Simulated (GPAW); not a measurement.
# O on a C site in C monolayer: the O K absorption edge, part 3 of 3

What would an atomic-resolution core-loss or X-ray measurement see at and around this defect? System: O on a C site in C monolayer.

GPAW 26.7.0; X-ray absorption from dipole matrix elements to empty bands, plane-wave PAW PBE.

So far. Step 7 (Spectrum with XCH, C atom 18): Main maxima below 19 eV (height): 0.3 eV (3.89), 3.4 eV (1.18) and 9.2 eV (1.45). A K edge sees empty p states; at this planar three-fold site the curve for the electric vector normal to the plane peaks at 0.3 eV, where it is mainly π* that absorbs: that direction carries over 70 % of the weight there. Step 7 (Spectrum with XCH, C atom 18): The total-energy difference is 292.43 eV.

## 8. Spectrum with XCH, C atom 14

The holes are 7.4 Å apart. The excited electron is kept in the cell, where it fills the lowest empty states and screens the hole. After the field has converged, empty bands are computed with the density fixed and the dipole matrix elements are summed.

The absorber has 1 C at 1.42 Å and 2 C at 1.43 Å (trigonal planar; 3.8 Å from the defect atom).

Contents of xas.py:

```python
import numpy as np
from ase import Atoms
from ase.parallel import parprint, paropen
from gpaw import GPAW, PW, FermiDirac, Mixer, MixerDif, setup_paths
from gpaw.test import gen
setup_paths.insert(0, '.')
gen('C', name='fch1s', xcname='PBE', corehole=(1, 0, 1), write_xml=True)
from gpaw.mpi import world
world.barrier()

atoms = Atoms('OC17',
    cell=[[7.38, 0, 0],
     [-3.69, 6.39126748, 0],
     [0, 0, 10.4]],
    scaled_positions=[[0.9997038, 0.0007203, 0.5027456],
     [0.0008288, 0.3342983, 0.498743],
     [0.3322248, 0.9995749, 0.500173],
     [0.0007651, 0.6681641, 0.5002048],
     [0.3321576, 0.3342893, 0.49931],
     [0.666102, 0.9995699, 0.4996267],
     [0.3330113, 0.6673571, 0.4996069],
     [0.6663333, 0.3340491, 0.4994614],
     [0.666046, 0.6681493, 0.5002116],
     [0.2321686, 0.1168971, 0.4998373],
     [0.2225279, 0.4463493, 0.4988486],
     [0.5556797, 0.112647, 0.4998064],
     [0.2225192, 0.7778355, 0.5003626],
     [0.5556017, 0.4447163, 0.4994792],
     [0.8834875, 0.1168368, 0.4988491],
     [0.5540187, 0.7778499, 0.5000115],
     [0.8877367, 0.4446883, 0.4990289],
     [0.8834404, 0.7682506, 0.5010551]],
    pbc=True)
atoms.calc = calc = GPAW(legacy_gpaw=True, mode=PW(450), xc='PBE', setups={13: 'fch1s'},
    kpts={'size': (4, 4, 1), 'gamma': True}, occupations=FermiDirac(0.1),
    charge=-1, mixer=Mixer(0.05, 8, 50), maxiter=150,
    convergence={'density': 0.0001}, txt='scf.txt')
energy = atoms.get_potential_energy() + calc.get_reference_energy()
ef = calc.get_fermi_level()
out = dict(energy=energy, fermi=ef, forces=atoms.get_forces().tolist())
parprint(f'all-electron energy {energy:.4f} eV, Fermi level {ef:.4f} eV')
ev = np.array([[calc.get_eigenvalues(k, s) for k in range(len(calc.get_ibz_k_points()))] for s in range(calc.get_number_of_spins())])
out['homo'], out['lumo'], out['counts'] = ev[ev < ef].max(), ev[ev > ef].min(), sorted(set((ev < ef).sum((0, 2)).tolist()))
out['filled'] = (ev[:, 0] < ef).sum(1).tolist()

from ase.units import Ha
from gpaw.xas import dipole_matrix_elements
nb = int(calc.get_number_of_electrons() / 2) + 139
top, nb = nb, nb + 8 + nb // 12
nscf = calc.fixed_density(kpts={'size': (5, 5, 1), 'gamma': True}, nbands=nb,
    convergence={'bands': top, 'eigenstates': 1e-5}, maxiter=60, txt='nscf.txt')
cell = atoms.cell.array
ops = [cell.T @ U.T @ np.linalg.inv(cell.T) for U in nscf.wfs.kd.symmetry.op_scc]
E = np.arange(-6, 28, 0.1)
fwhm = np.interp(E, [4, 25], [0.9, 3.5])
Y, X, zero, highest = 0, 0, 1e9, 1e9
for spin in range(nscf.get_number_of_spins()):
    wfs = nscf.wfs
    A = dipole_matrix_elements(wfs.setups[13])
    eps = np.zeros((wfs.kd.nibzkpts, nb))
    d = np.zeros((3, A.shape[1], wfs.kd.nibzkpts, nb), complex)
    for kpt in wfs.kpt_u:
        if kpt.s == spin and 13 in kpt.P_ani:
            eps[kpt.k] = kpt.eps_n * Ha
            d[:, :, kpt.k] = (kpt.weight * wfs.nspins / 2) ** 0.5 * np.inner(A, kpt.P_ani[13])
    world.sum(eps)
    world.sum(d)
    T = np.einsum('amkn,bmkn->abkn', d, d.conj()).real
    T = sum(np.einsum('ai,ijkn,bj->abkn', R, T, R) for R in ops) / len(ops)
    empty = eps > ef
    zero, highest = min(zero, eps[empty].min()), min(highest, eps[:, top - 1].min())
    lines = [(eps, T, empty)] if spin == 0 else lines + [(eps, T, empty)]
for eps, T, empty in lines:
    f = np.einsum('aakn->akn', T).reshape(3, -1)
    x = eps.ravel() - zero
    w = np.interp(x, E, fwhm) / 2.35482
    g = np.exp(-0.5 * ((E[:, None] - x) / w) ** 2) / (w * (2 * np.pi) ** 0.5)
    Y = Y + (f * empty.ravel()) @ g.T
    X = X + (f * ~empty.ravel()) @ g.T
out.update(E=E.round(2).tolist(), xas=Y.tolist(), xes=X.tolist(), zero=zero, valid=highest - zero, nk=len(eps), nb=nb)
for i in range(0, len(E), 10):
    parprint(f'{E[i]:7.2f}', *(f'{v:10.3e}' for v in Y[:, i]))
import json
with paropen('out.json', 'w') as f:
    json.dump(out, f)
```

Started as:

```
$ OMP_NUM_THREADS=1 mpirun -n 4 gpaw python xas.py
```

Numbers of over 12 decimals in the logs are rounded to 6 here.

Log:

```text
Input parameters:
  charge: -1
  convergence: {density: 0.0001}
  kpts: {gamma: True,
         size: (4, 4, 1)}
  maxiter: 150
  mixer: {backend: pulay,
          beta: 0.05,
          method: separate,
          nmaxold: 8,
          weight: 50}
  mode: {ecut: 450.000000,
         name: pw}
  occupations: {fixmagmom: False,
                name: fermi-dirac,
                width: 0.1}
  setups: {13: fch1s}
  xc: PBE

[...]
*p    :     0.215906
*d    :     0.000000
--------------------------------

Diagonalizing with gridspacing h=0.050

state   all-electron     PAW
-------------------------------
2s:      -1.099219    -1.100079
2p:      -0.784094    -0.785584
*d:                   -0.070724
*f:                   -0.014625
-------------------------------
all-electron energy -19376.9783 eV, Fermi level 0.2827 eV
[...]
26.00  2.347e-05  2.285e-05  3.496e-05
  27.00  8.788e-06  9.056e-06  1.271e-05
[key lines of the parts left out:]
Converged after 21 iterations.
Dipole moment: (7.053303, -4.311793, 0.003756) |e|*Ang
Free energy:   -170.868550
Fermi level: 0.28267
```

Wall time 4.3 min (4 MPI ranks of Arm Neoverse V2, shared host); peak memory 0.64 GiB.

The C K spectrum, C atom 14, excited-electron core hole (neutral cell) (energy from the lowest empty level; intensity scaled to a mean of 1 over the first 19 eV):

```tsv
E (eV)	isotropic	ε ∥ x	ε ∥ y	ε ∥ z
-2.0	0.00	0.00	0.00	0.00
-1.0	0.02	0.00	0.00	0.05
0.0	0.83	0.00	0.00	2.50
1.0	0.56	0.15	0.15	1.36
2.0	0.46	0.15	0.23	1.01
3.0	0.27	0.07	0.08	0.65
4.0	0.66	0.58	0.63	0.77
5.0	0.85	0.52	1.04	0.98
6.0	1.78	1.70	2.32	1.33
7.0	1.85	2.28	2.46	0.81
8.0	1.44	2.05	1.48	0.78
9.0	1.41	2.06	1.34	0.81
10.0	1.24	1.76	1.45	0.49
11.0	1.07	1.44	1.45	0.32
12.0	0.88	1.13	1.15	0.37
13.0	0.72	0.93	0.92	0.30
14.0	0.77	1.04	1.01	0.27
15.0	0.96	1.26	1.24	0.38
16.0	1.10	1.43	1.38	0.50
17.0	1.08	1.30	1.32	0.61
18.0	0.99	1.12	1.31	0.54
19.0	0.97	1.07	1.36	0.48
```

Main maxima below 19 eV (height): 0.2 eV (0.88), 1.4 eV (0.61), 6.4 eV (1.94) and 16.3 eV (1.11). A K edge sees empty p states; at this planar three-fold site the curve for the electric vector normal to the plane peaks at 0.1 eV, where it is mainly π* that absorbs: that direction carries over 70 % of the weight there.

The total-energy difference is 291.08 eV. With the free-atom term of -6.71 eV for this edge, the photon energy is 284.37 eV.

## 9. Site by site

```tsv
atom	surroundings	onset shift (eV)	energy of the highest intensity below 16 eV
18	2 C at 1.39 Å and 1 O at 1.49 Å (distorted trigonal planar; 1.5 Å from the defect atom)	+0.00	0.3
14	1 C at 1.42 Å and 2 C at 1.43 Å (trigonal planar; 3.8 Å from the defect atom)	-1.34	6.4
```

On one energy scale, from the first site's zero:

```tsv
E (eV)	atom 18	atom 14
-2.0	0.00	0.14
-1.0	0.03	0.81
0.0	2.95	0.61
1.0	1.26	0.38
2.0	0.31	0.29
3.0	0.96	0.75
4.0	0.85	1.05
5.0	0.44	1.94
6.0	0.68	1.72
7.0	1.05	1.39
8.0	1.18	1.38
9.0	1.44	1.16
10.0	1.24	1.02
11.0	1.12	0.80
12.0	1.03	0.71
13.0	0.92	0.83
14.0	0.91	1.02
15.0	0.81	1.11
16.0	0.80	1.04
17.0	0.84	0.98
18.0	0.76	0.98
```

## 10. Outcome

```
absorber and edge                               : O K, atom 1 of the ground-state input (counted from 1)
surroundings                                    : 3 C at 1.49 Å (trigonal planar; the defect atom itself)
highest intensity below 16 eV                   : 2.2 eV above the zero, height 8.75
photon energy of the zero, with the added terms : 535.8 eV (raw 544.7 eV; uncertain by a few eV)
```

What this shows: The O K edge of atom 1, with 3 C at 1.49 Å (trigonal planar; the defect atom itself), has its highest intensity of the first 16 eV at 2.2 eV above the zero, near 538 eV in photon energy (uncertain by a few eV), 8.7 times the mean level of the first 19 eV (Gaussian full width 0.9 eV up to 4 eV, rising linearly to 3.5 eV at 25 eV). The C K spectra of the 2 sites differ in shape by up to 66 % r.m.s. after the best shift, and their zeros spread over 1.34 eV. At the O K edge of atom 1 polarisation matters most near 2.2 eV, where the curves differ by 12.7 on this scale. The cell shows no gap over 0.35 eV; the host's own band filling, the defect's levels or the functional may be the cause. Some eV above the zero the states pass the vacuum level, and features normal to the sheet may then be states of the box. In so small a cell the defects form an ordered array, and no site is far from one.

[Banner, clock and machine lines of the logs are left out without a mark of their own.]

[Logs are printed without paths, hosts, clocks, repeated set-up lines and the standing remarks that a program may print on its own settings, such as how far it seeks lower states.]

[Hosts, paths, dates, database ids (printed as entryN), source tags and the programs' standing remarks are cut or masked in the printed files.]

[Lists of maxima count a maximum above −3 eV only where it reaches 4 % of the highest in the window and stands out from its surroundings by 2 % of it (1.5 % where it reaches 55 %); shoulders and weaker maxima are passed over, and of the rest the first, up to two pre-edge ones and the few strongest are named.]
